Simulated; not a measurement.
## Dielectric function and optical constants of Ca3GeS (model structure)

Aim: the dielectric function of Ca3GeS (model structure), and the optical constants that follow from it. The cell was made here by substitution or stacking, whether or not such a phase is known. It was built so: All O replaced by S and Sn replaced by Ge in the Pm-3m structure of Ca3SnO.

Calculated with an electronic-structure code; DFT, PBE, plane-wave PAW, default files, scalar-relativistic, independent-particle optical response without local fields.

## 1. The starting structure

It takes space group Pm-3m (No. 221, cubic). The conventional cell has a = 4.953 Å, b = 4.953 Å, c = 4.953 Å, α = 90.00°, β = 90.00°, γ = 90.00°. Ge has 12 Ca at 3.50 Å nearest. Nearest to Ca lie 2 S at 2.48 Å. Nearest to S lie 6 Ca at 2.48 Å. All O replaced by S and Sn replaced by Ge in the Pm-3m structure of Ca3SnO. Farther neighbours and most contacts between anions are not listed.

## 2. Relaxation

Spectra hang on bond lengths, so the cell is first brought to its minimum.

This step: DFT, PBE, plane-wave PAW, default files, scalar-relativistic, relaxation.

Contents of input.yaml:

```yaml
crystal:
  lattice:
    - [4.95270668, 0.0, 0.0]
    - [0.0, 4.95270668, 0.0]
    - [0.0, 0.0, 4.95270668]
  atoms:
    - { symbol: Ge, position: [0.0, 0.0, 0.0] }
    - { symbol: Ca, position: [0.5, 0.5, 0.0] }
    - { symbol: Ca, position: [0.5, 0.0, 0.5] }
    - { symbol: Ca, position: [0.0, 0.5, 0.5] }
    - { symbol: S, position: [0.5, 0.5, 0.5] }
kpoints:
  mp_grid: { grid: [5, 5, 5] }
scf:
  occupations: { method: fermi_dirac, width: 0.05 }
hamiltonian:
  xc: pbe
  pseudopotentials: { kind: paw }
output:
  forces: true
  stress: true
relax:
  f_tol: 0.02
  max_steps: 50
  cell: {}
```

On the command line:

```bash
> dft run input.yaml --threads 4 --pin off --max-ram 8192MiB --backend cpu --events-out ev --progress --plain --runs-dir out
```

Numbers of over 12 decimals in the logs are rounded to 6 here.

The program printed:

```text
Engine: dft, x86_64-unknown-linux-gnu
Pseudopotentials: kind: paw
Pseudopotential: Ge, paw, valence charge 14, recommended cutoff 420 eV (normal), Ge.paw
Pseudopotential: Ca, paw, valence charge 10, recommended cutoff 420 eV (normal), Ca.paw
Pseudopotential: S, paw, valence charge 6, recommended cutoff 420 eV (normal), S.paw
Functional definition: PBE
  parameter kappa = 0.804
  parameter beta = 0.066725
  exchange = pbe_x(kappa = kappa, mu = beta*pi^2/3)
  correlation = pbe_c(beta = beta)
Crystal: 5 atoms, lattice volume = 121.486 Å³
Basis set: ecut = 420 eV, 2373 PW (Γ), exchange–correlation on 72×72×72 points (8 copies of the dense FFT grid, shifted against one another)
Bands: 30, of which v1, the nominal top of the filled ones, is band 25 counted from 1 (24 counted from 0)
Symmetry: 48 space group operations
Space group: Pm-3m (ITA 221), of the structure as read, at distance tolerance 5.0e-5 Å
k-points: 10 of 125
Non-local potential: Ge, projectors of the file, l = 0: 2, l = 1: 2, l = 2: 3, l = 3: 1
Non-local potential: Ca, projectors of the file, l = 0: 3, l = 1: 2, l = 2: 2
Non-local potential: S, projectors of the file, l = 0: 2, l = 1: 2, l = 2: 2
PAW form: soft (Blöchl's): semilocal exchange-correlation on the pseudo side does not see the compensation charge
PAW one-centre angular grid: Ge, 590 points (default); XC on 64 Gauss nodes
PAW one-centre angular grid: Ca, 110 points (default); XC on 64 Gauss nodes
PAW one-centre angular grid: S, 110 points (default); XC on 64 Gauss nodes
Initial density: superposition of atomic densities (neutral atoms: chi_scale 0, normalization atom), corrected by the library's trained network
Initial wavefunctions: pseudopotential atomic-orbital guess
Functional: x = pbe(κ = 0.804, μ = 0.219515), c = pbe(β = 0.066725)
SCF iter   1: F=—  HF=-10651.718654 eV  |F-HF|=—  |Δ(HF+E_count)|=         —  Δρ=1.89e-3  dr2=9.27e-3  ethr=1.77e-3  ⟨swp⟩=10.2  Hψ=3406  notcnv=0  defer=2
automatic band count: the SCF goes on with 35 bands, as 30 were too few: the levels above may hold too much charge
preconditioner: auto → Kerker (q_TF=auto, 2.353 Å⁻¹)  [metal: Δε(μ)=0.092 eV  Ē_g=6.296 eV  σ=0.050 eV  W_gap=0.40  n_scr=26 (ndim 8)  ℏωp=12.6 eV  f_vac=0.000  D(μ)=0.59/eV (n_scr^D=0)]
SCF iter   2: F=—  HF=-10651.716219 eV  |F-HF|=—  |Δ(HF+E_count)|=   2.43e-3  Δρ=1.24e-3  dr2=4.56e-3  ethr=1.85e-5  ⟨swp⟩=2.0  Hψ=503  notcnv=0  defer=4
SCF iter   3: F=—  HF=-10651.715164 eV  |F-HF|=—  |Δ(HF+E_count)|=   1.06e-3  Δρ=5.96e-4  dr2=4.57e-4  ethr=9.12e-6  ⟨swp⟩=2.0  Hψ=430  notcnv=0  defer=5
SCF iter   4: F=—  HF=-10651.715052 eV  |F-HF|=—  |Δ(HF+E_count)|=   1.11e-4  Δρ=2.14e-4  dr2=9.85e-5  ethr=9.14e-7  ⟨swp⟩=2.0  Hψ=532  notcnv=0  defer=5
SCF iter   5: F=—  HF=-10651.715027 eV  |F-HF|=—  |Δ(HF+E_count)|=   2.56e-5  Δρ=9.64e-5  dr2=2.83e-5  ethr=1.97e-7  ⟨swp⟩=2.0  Hψ=547  notcnv=0  defer=5
SCF iter   6: F=—  HF=-10651.715014 eV  |F-HF|=—  |Δ(HF+E_count)|=   1.26e-5  Δρ=2.52e-5  dr2=1.09e-6  ethr=5.65e-8  ⟨swp⟩=2.0  Hψ=549  notcnv=0  defer=5
SCF iter   7: F=-10651.715015 eV  HF=-10651.715015 eV  |F-HF|=1.47e-8  |Δ(HF+E_count)|=   3.80e-7  Δρ=6.49e-6  dr2=7.63e-8  ethr=2.00e-10  ⟨swp⟩=3.0  Hψ=1193  notcnv=0
SCF 1 converged in 7 iterations: F = -10651.715015 eV  dr2 = 7.63e-8
  greatest PAW one-centre occupation: 0.998 electrons in one spin orbital (limit 2), on the Ge atom at site 0 (counted from 0), in its partial waves of l = 2
relax step   1: F+E_penalty+E_count = -10651.71501453 eV  Δ(F+E_penalty+E_count) = +0.000e0 eV  max|allowed force component| = 1.488e-28 eV/Å  Δτ_max = 0.0000 Å  P = +10.018 GPa  Ω = 121.486 Å³  (7 SCF iters, dr2 threshold 1.00e-7 eV, accepted)
Crystal: 5 atoms, lattice volume = 140.098 Å³
Basis set: ecut = 420 eV, 2777 PW (Γ), exchange–correlation on 72×72×72 points (8 copies of the dense FFT grid, shifted against one another)
Bands: 35, of which v1, the nominal top of the filled ones, is band 25 counted from 1 (24 counted from 0)
Initial density: handed on by an earlier stage of this run
Initial wavefunctions: those handed on with the density
iter 1 solved again at ethr=6.11e-4 eV; its pass at ethr=3.10e-3 eV (dr2=3.06e-1 eV) is discarded
SCF iter   1: F=—  HF=-10652.400422 eV  |F-HF|=—  |Δ(HF+E_count)|=         —  Δρ=7.28e-3  dr2=3.05e-1  ethr=6.11e-4  ⟨swp⟩=1.3  Hψ=1946  notcnv=0
preconditioner: auto → Resta (q_TF=auto, 2.298 Å⁻¹)  ε∞=4.8  [insulator: Δε(μ)=0.332 eV  Ē_g=6.004 eV  σ=0.050 eV  W_gap=0.93  n_scr=26 (ndim 8)  ℏωp=11.7 eV  f_vac=0.000  D(μ)=0.08/eV (n_scr^D=0)  ε∞_Penn≈4.8]
SCF iter   2: F=—  HF=-10652.328550 eV  |F-HF|=—  |Δ(HF+E_count)|=   7.19e-2  Δρ=2.70e-3  dr2=2.89e-2  ethr=6.10e-4  ⟨swp⟩=2.5  Hψ=488  notcnv=0
SCF iter   3: F=—  HF=-10652.323488 eV  |F-HF|=—  |Δ(HF+E_count)|=   5.06e-3  Δρ=1.38e-3  dr2=3.46e-3  ethr=5.78e-5  ⟨swp⟩=2.2  Hψ=723  notcnv=0  defer=10
SCF iter   4: F=—  HF=-10652.323546 eV  |F-HF|=—  |Δ(HF+E_count)|=   5.80e-5  Δρ=7.41e-4  dr2=1.27e-3  ethr=6.93e-6  ⟨swp⟩=2.0  Hψ=504  notcnv=0  defer=10
SCF iter   5: F=—  HF=-10652.323669 eV  |F-HF|=—  |Δ(HF+E_count)|=   1.23e-4  Δρ=1.75e-4  dr2=6.86e-5  ethr=2.54e-6  ⟨swp⟩=2.0  Hψ=398  notcnv=0  defer=10
SCF iter   6: F=—  HF=-10652.323499 eV  |F-HF|=—  |Δ(HF+E_count)|=   1.70e-4  Δρ=3.63e-5  dr2=1.63e-6  ethr=1.37e-7  ⟨swp⟩=2.9  Hψ=546  notcnv=0  defer=10
SCF iter   7: F=-10652.323499 eV  HF=-10652.323499 eV  |F-HF|=4.67e-8  |Δ(HF+E_count)|=   1.23e-7  Δρ=8.06e-6  dr2=9.37e-8  ethr=1.00e-9  ⟨swp⟩=4.0  Hψ=1122  notcnv=0
SCF 2 converged in 7 iterations: F = -10652.323499 eV  dr2 = 9.37e-8
relax step   2: F+E_penalty+E_count = -10652.32349887 eV  Δ(F+E_penalty+E_count) = -6.085e-1 eV  max|allowed force component| = 4.454e-29 eV/Å  Δτ_max = 0.0000 Å  P = +1.446 GPa  Ω = 140.098 Å³  energy of the carried Pulay correction = -1.100e-3 eV  (7 SCF iters, dr2 threshold 5.00e-7 eV, accepted)
Crystal: 5 atoms, lattice volume = 143.809 Å³
Basis set: ecut = 420 eV, 2801 PW (Γ), exchange–correlation on 72×72×72 points (8 copies of the dense FFT grid, shifted against one another)
iter 1 solved again at ethr=1.75e-5 eV; its pass at ethr=3.10e-3 eV (dr2=8.73e-3 eV) is discarded
SCF iter   1: F=—  HF=-10652.345853 eV  |F-HF|=—  |Δ(HF+E_count)|=         —  Δρ=1.23e-3  dr2=8.68e-3  ethr=1.75e-5  ⟨swp⟩=2.1  Hψ=1822  notcnv=0
preconditioner: auto → Kerker (q_TF=auto, 2.288 Å⁻¹)  [metal: Δε(μ)=0.087 eV  Ē_g=5.867 eV  σ=0.050 eV  W_gap=0.41  n_scr=26 (ndim 8)  ℏωp=11.6 eV  f_vac=0.000  D(μ)=0.47/eV (n_scr^D=0)]
SCF iter   2: F=—  HF=-10652.344320 eV  |F-HF|=—  |Δ(HF+E_count)|=   1.53e-3  Δρ=6.44e-4  dr2=2.30e-3  ethr=1.74e-5  ⟨swp⟩=2.0  Hψ=376  notcnv=0
SCF iter   3: F=—  HF=-10652.343889 eV  |F-HF|=—  |Δ(HF+E_count)|=   4.31e-4  Δρ=2.60e-4  dr2=1.74e-4  ethr=4.60e-6  ⟨swp⟩=2.4  Hψ=465  notcnv=0
SCF iter   4: F=—  HF=-10652.343641 eV  |F-HF|=—  |Δ(HF+E_count)|=   2.48e-4  Δρ=1.45e-4  dr2=6.66e-5  ethr=3.48e-7  ⟨swp⟩=2.0  Hψ=571  notcnv=0
SCF iter   5: F=—  HF=-10652.343629 eV  |F-HF|=—  |Δ(HF+E_count)|=   1.24e-5  Δρ=5.10e-5  dr2=9.34e-6  ethr=1.33e-7  ⟨swp⟩=2.0  Hψ=570  notcnv=0
SCF iter   6: F=-10652.343627 eV  HF=-10652.343627 eV  |F-HF|=3.60e-8  |Δ(HF+E_count)|=   1.41e-6  Δρ=1.17e-5  dr2=4.00e-7  ethr=1.00e-9  ⟨swp⟩=3.0  Hψ=1315  notcnv=0
SCF 3 converged in 6 iterations: F = -10652.343627 eV  dr2 = 4.00e-7
relax step   3: F+E_penalty+E_count = -10652.34362745 eV  Δ(F+E_penalty+E_count) = -2.013e-2 eV  max|allowed force component| = 7.810e-30 eV/Å  Δτ_max = 0.0000 Å  P = +0.339 GPa  Ω = 143.809 Å³  energy of the carried Pulay correction = -1.301e-3 eV  (6 SCF iters, dr2 threshold 5.00e-7 eV, accepted)
[...]
relax step   4: F+E_penalty+E_count = -10652.34487774 eV  Δ(F+E_penalty+E_count) = -1.250e-3 eV  max|allowed force component| = 7.361e-29 eV/Å  Δτ_max = 0.0000 Å  P = +0.022 GPa  Ω = 144.985 Å³  energy of the carried Pulay correction = -1.364e-3 eV  (6 SCF iters, dr2 threshold 2.87e-7 eV, accepted)
[...]
relax step   5: F+E_penalty+E_count = -10652.34773561 eV  Δ(F+E_penalty+E_count) = -2.858e-3 eV  max|allowed force component| = 4.328e-29 eV/Å  Δτ_max = 0.0000 Å  P = +0.058 GPa  Ω = 144.985 Å³  stress off target by 5.81e-2 GPa  SCF on the basis re-selected at this cell (its energy is not comparable with the rows above)  (9 SCF iters)
[...]
relax step   6: F+E_penalty+E_count = -10652.34776394 eV  Δ(F+E_penalty+E_count) = -2.832e-5 eV  max|allowed force component| = 7.987e-30 eV/Å  Δτ_max = 0.0000 Å  P = +0.002 GPa  Ω = 145.202 Å³  energy of the carried Pulay correction = -1.249e-5 eV  (6 SCF iters, dr2 threshold 8.45e-9 eV, accepted)
iter 1 solved again at ethr=1.66e-6 eV; its pass at ethr=3.10e-3 eV (dr2=8.28e-4 eV) is discarded
SCF iter   1: F=—  HF=-10652.348006 eV  |F-HF|=—  |Δ(HF+E_count)|=         —  Δρ=5.30e-6  dr2=1.21e-8  ethr=1.66e-6  ⟨swp⟩=2.7  Hψ=2697  notcnv=0
eigensolver tolerance schedule: the retry pair's looser diagonalisation over-reported the residual by 68301.78 of it (diagonalisation noise at an unbounded share of the residual, at the tolerance the schedule requests for it); recorded, not acted on — ethr = c·dr2/N_el stays at c = 1.0e-1
preconditioner: auto → Kerker (q_TF=auto, 2.284 Å⁻¹)  [metal: Δε(μ)=0.021 eV  Ē_g=5.823 eV  σ=0.050 eV  W_gap=0.10  n_scr=26 (ndim 8)  ℏωp=11.5 eV  f_vac=0.000  D(μ)=0.57/eV (n_scr^D=0)]
SCF iter   2: F=—  HF=-10652.347770 eV  |F-HF|=—  |Δ(HF+E_count)|=   2.37e-4  Δρ=2.93e-6  dr2=4.75e-9  ethr=2.42e-11  ⟨swp⟩=4.0  Hψ=870  notcnv=0
SCF iter   3: F=—  HF=-10652.347770 eV  |F-HF|=—  |Δ(HF+E_count)|=  2.62e-10  Δρ=1.89e-6  dr2=1.96e-9  ethr=9.50e-12  ⟨swp⟩=2.0  Hψ=510  notcnv=0
SCF iter   4: F=—  HF=-10652.347770 eV  |F-HF|=—  |Δ(HF+E_count)|=   2.10e-9  Δρ=1.07e-6  dr2=7.54e-10  ethr=3.93e-12  ⟨swp⟩=2.0  Hψ=464  notcnv=0
SCF iter   5: F=-10652.347770 eV  HF=-10652.347770 eV  |F-HF|=1.46e-11  |Δ(HF+E_count)|=   1.10e-9  Δρ=1.59e-7  dr2=2.12e-11  ethr=1.00e-12  ⟨swp⟩=3.6  Hψ=1472  notcnv=0
SCF 7 converged in 5 iterations: F = -10652.347770 eV  dr2 = 2.12e-11
relax step   7: F+E_penalty+E_count = -10652.34776962 eV  Δ(F+E_penalty+E_count) = -5.687e-6 eV  max|allowed force component| = 1.433e-29 eV/Å  Δτ_max = 0.0000 Å  P = +0.002 GPa  Ω = 145.202 Å³  stress off target by 2.02e-3 GPa  SCF on the basis re-selected at this cell (its energy is not comparable with the rows above)  (5 SCF iters)
basis re-selected at this cell: Δ(F+E_penalty+E_count) = -5.687e-6 eV, ΔP = -0.000 GPa vs the last step (what re-selecting the basis moved, of the pressure what is left beyond the Pulay correction that the steps carried, after the strain that the cell walked since its last selection, with what the two solves' SCF thresholds leave and, on support functions, any second-order correction that the steps lacked; it is no m [...]
SCF converged after 5 iterations
Free energy (F): -10652.347770 eV
Harris-Foulkes:  -10652.347770 eV  (|F-HF|=1.46e-11)
Internal energy: -10652.343113 eV  (E = F + TS)
E sigma→0 (E₀):  -10652.345442 eV
Entropy (-TS):   -0.004656 eV (-0.931 meV/atom)
Fermi energy:    7.045303 eV
--- Per-component energies (eV) ---
  E_band       = -635.167380
  E_kinetic    = 1052.903507
  E_local      = -5078.668503  (includes V_loc(G=0)·N_el)
  E_nonlocal   = 635.682643
  E_hartree    = 1965.030428
  E_xc         = -584.587260
  E_vxc        = -665.815494  (∫ρ·V_xc dr)
  E_paw        = -5194.130356  (= ΣΔE_a)
  E_vpaw       = -509.330767  (= ΣTr[D̂ρ^β])
  E_aug_tail   = 0.000269  (compensation charges beyond the density's cutoff)
  E_ewald      = -3448.573841
  E_smearing   = -0.004656  (= −TS)
  E_closure    = 0.000000  (closes the sum)
  Σ components = -10652.347770   (vs F -10652.347770, Δ=0.00e0)
--- Forces (eV/Å), atoms counted from 1 ---
  atom   1  Ge     0.00000000    -0.00000000    -0.00000000
  atom   2  Ca    -0.00000000    -0.00000000     0.00000000
  atom   3  Ca    -0.00000000    -0.00000000    -0.00000000
  atom   4  Ca     0.00000000     0.00000000    -0.00000000
  atom   5  S      0.00000000     0.00000000    -0.00000000
  max |Σ_I F_I| component: 2.30e-29 eV/Å
--- Stress (GPa, compression-positive) ---
        0.002018      -0.000000      -0.000000
       -0.000000       0.002018       0.000000
       -0.000000       0.000000       0.002018
  P = ⅓ Tr σ = 0.0020 GPa (0.020 kbar)
--- Relaxed structure (5 steps of the walk, 5 accepted, 2 SCFs on fresh bases) ---
  F+E_penalty+E_count = -10652.34776962 eV   max|allowed force component| = 1.433e-29 eV/Å   (the final SCF, on the basis selected at the relaxed cell)
  cell:  # Å, volume = 145.2021 Å³
    - [5.256028, 0, 0]
    - [0, 5.256028, 0]
    - [0, 0, 5.256028]
  atoms:
    - { symbol: Ge, position: [0, 0, 0] }
    - { symbol: Ca, position: [0.5, 0.5, 0] }
    - { symbol: Ca, position: [0.5, 0, 0.5] }
    - { symbol: Ca, position: [0, 0.5, 0.5] }
    - { symbol: S, position: [0.5, 0.5, 0.5] }
```

Elapsed: 6.8 s, on 4 threads of Intel Xeon Platinum 8488C (Sapphire Rapids), shared host; peak memory 0.54 GiB; 18 s of CPU time.

The steps of the relaxation:

```csv
step,energy less that of the first step (eV),largest force component (eV/Å),pressure (GPa),volume (Å³)
1,0.0000,0.0000,10.02,121.49
2,-0.6085,0.0000,1.45,140.10
3,-0.6286,0.0000,0.34,143.81
4,-0.6299,0.0000,0.02,144.98
5*,-0.6327,0.0000,0.06,144.98
6,-0.6327,0.0000,0.00,145.20
7*,-0.6328,0.0000,0.00,145.20
```

Relaxation steps marked * repeat the geometry before them on a plane-wave basis chosen anew for their cell, so energy and pressure can jump there.

Forces are held to the 48 operations that the run works with; a distortion that breaks them can't arise in this run.

```
conventional cell, symmetrised  before  after   change
                         a (Å)   4.953  5.256   +6.1 %
                         b (Å)   4.953  5.256   +6.1 %
                         c (Å)   4.953  5.256   +6.1 %
              volume (Å³/atom)   24.30  29.04  +19.5 %
```

Final coordinates:

```cif
data_structure
_symmetry_space_group_name_H-M 'P 1'
_symmetry_Int_Tables_number 1
_cell_length_a 5.2560
_cell_length_b 5.2560
_cell_length_c 5.2560
_cell_angle_alpha 90.000
_cell_angle_beta 90.000
_cell_angle_gamma 90.000
_cell_volume 145.20
loop_
_atom_site_label
_atom_site_type_symbol
_atom_site_fract_x
_atom_site_fract_y
_atom_site_fract_z
_atom_site_occupancy
Ge1 Ge 0.00000 0.00000 0.00000 1
Ca2 Ca 0.50000 0.50000 0.00000 1
Ca3 Ca 0.50000 0.00000 0.50000 1
Ca4 Ca 0.00000 0.50000 0.50000 1
S5 S 0.50000 0.50000 0.50000 1
```

The relaxation ends with a pressure of 0.00 GPa.

[end of part 1 of 2]

[Logs are printed without paths, hosts, clocks, repeated set-up lines and the standing remarks that a program may print on its own settings, such as how far it seeks lower states.]

[Hosts, paths, dates, database ids (printed as entryN), source tags and the programs' standing remarks are cut or masked in the printed files.]
